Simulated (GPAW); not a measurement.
## 1T-TiSe2 monolayer: dipole along the normal against field, fitted and tested on a withheld row

System: 1T-TiSe2 monolayer, 2 Se and 1 Ti in the cell. Cell as run: a = 3.537, b = 3.537, c = 19.103 Å, angles 90.0, 90.0, 120.0°, 3 atoms. From the study “Screening of a field by 1T-TiSe2 monolayer”.

Method: GPAW, PAW setups; layer in a repeated cell with vacuum, relaxation of atoms and in-plane cell; induced dipole against applied field (GPAW 26.7.0). Settings shared by all rows: cutoff 400 eV. The runs had no spin polarisation, so a magnetic state, which thin layers of d-metal atoms can have, wasn't tested. The layer's cell and atoms come from the relaxation; spin-orbit coupling and temperature are left out.

The table, with one value held back:

```tsv
field (V/Å)	dipole along the normal (e·Å)
-0.2	?
-0.1	-0.0318
-0.05	-0.0159
0	-0.0003
0.05	0.0159
0.1	0.0318
0.2	0.0637
0.3	0.0956
```

Q: Choose a law, fit it, and give the withheld dipole along the normal (field = -0.2 V/Å).

**Law.** In a weak field the induced dipole is proportional to the field, so the points should lie on a straight line whose intercept is the permanent dipole. In symbols, p = c0 + c1 F, with dipole along the normal in e·Å.

**Fit.** Least squares on 7 rows: the means are 0.0714286 for F and 0.0227143 for the value; the sums about the means are Sxx = 0.119286 and Sxy = 0.0380129. So c1 = Sxy/Sxx = 0.318671 and c0 = 0.0227143 − c1 × 0.0714286 = -4.7904e-5.

```tsv
field (V/Å)	computed	fit	computed − fit
-0.1	-0.0318	-0.03192	0.00012
-0.05	-0.0159	-0.01598	0.00008
0	-0.0003	-0.00005	-0.00025
0.05	0.0159	0.01589	0.00001
0.1	0.0318	0.03182	-0.00002
0.2	0.0637	0.06369	0.00001
0.3	0.0956	0.09555	0.00005
```

The slope, 0.319 e Å²/V, is the response of the cell; times 14.40 eV Å it is a polarisability volume α of 4.59 Å³. Over the cell's area of 10.83 Å², 4πα/A = 5.32 Å, which in a slab model is d (1 − 1/ε).

**Prediction.** At field = -0.2 V/Å the law predicts -0.06378 e·Å. The computed value is -0.0637 e·Å, 0.00008 above the prediction (0.1 % of it). The row lies beyond the fitted rows, so this is an extrapolation. The miss is smaller than the rms residual of the fit, 0.00011.

Measured cost of this study's runs, whether or not they are used above (GPAW, whole script, PBE, TiSe2, 3 atoms, k-mesh 9×9, cutoff 400 eV): 8 runs, 18 to 62 s each, on 1 thread of Arm Neoverse V2, shared host.

[Logs are printed without paths, hosts, clocks, repeated set-up lines and the standing remarks that a program may print on its own settings, such as how far it seeks lower states.]

[Hosts, paths, dates, database ids (printed as entryN), source tags and the programs' standing remarks are cut or masked in the printed files.]
